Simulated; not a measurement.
AlGaAs2 (zincblende [001] superlattice) (P-4m2), computed twice by G0W0.

The structure was built from a prototype and need not be the compound's stable phase.

The structure is tetragonal, space group P-4m2 (No. 115). The conventional cell has a = 4.012 Å, b = 4.012 Å, c = 11.308 Å, α = 90.00°, β = 90.00°, γ = 90.00°. Nearest to Ga lie 4 As at 2.45 Å. As has 4 Ga at 2.45 Å nearest. Nearest to As lie 2 Al at 2.45 Å and 2 Ga at 2.45 Å. Al has 4 As at 2.45 to 2.46 Å nearest. Nearest to As lie 4 Al at 2.46 Å. It derives from GaAs. Farther neighbours are not listed.

```yaml
crystal:
  lattice:
    - [4.01203, 0.00000, 0.00000]
    - [0.00000, 4.01211, 0.00000]
    - [0.00000, 0.00000, 11.30787]
  atoms:
    - { symbol: Ga, position: [0.00000, 0.00000, 0.06266] }
    - { symbol: As, position: [0.50000, 0.00000, 0.18727] }
    - { symbol: Ga, position: [0.50000, 0.50000, 0.31188] }
    - { symbol: As, position: [0.00000, 0.50000, 0.43695] }
    - { symbol: Al, position: [0.00000, 0.00000, 0.56192] }
    - { symbol: As, position: [0.50000, 0.00000, 0.68726] }
    - { symbol: Al, position: [0.50000, 0.50000, 0.81260] }
    - { symbol: As, position: [0.00000, 0.50000, 0.93758] }
```

The structure was relaxed with PBEsol. The runs that relaxed it are not among those shown. PAW set soft_2, made with PBE.

The first (start PBEsol, 4×4×2 mesh, 543 empty bands, screening to 120 eV; 1 × NVIDIA H100 80GB HBM3 (shared by 6 runs) with 3 threads of AMD EPYC 7R13 (Zen 3), shared host) gave, on its mesh: starting gap 1.06 eV, G0W0 gap 1.86 eV, RPA ε∞ (mean) 18.98, 60 s.

The second changes empty bands from 543 to 137 and screening cutoff (eV) from 120.0 to 48. What does it give?

It gave: starting gap 1.06 eV, G0W0 gap 1.58 eV, RPA ε∞ (mean) 19.40, 16 s. The G0W0 gap moves by −0.28 eV, +0.00 eV from the start and −0.28 eV from the correction.

Limits: not at the basis limit; no spin-orbit coupling; coarse k mesh.

[Paths, hosts, dates, memory and timing lines, banners, echoed tables and standing remarks are left out of the program output.]

[Logs are printed without paths, hosts, clocks, repeated set-up lines and the standing remarks that a program may print on its own settings, such as how far it seeks lower states.]

[Runs of the session that timed out or met a known fault of the program may be left out.]

[Cells called generated may have been cut or substituted from an entry of the Crystallography Open Database or the Materials Project.]

[Hosts, paths, dates, database ids (printed as entryN), source tags and the programs' standing remarks are cut or masked in the printed files.]
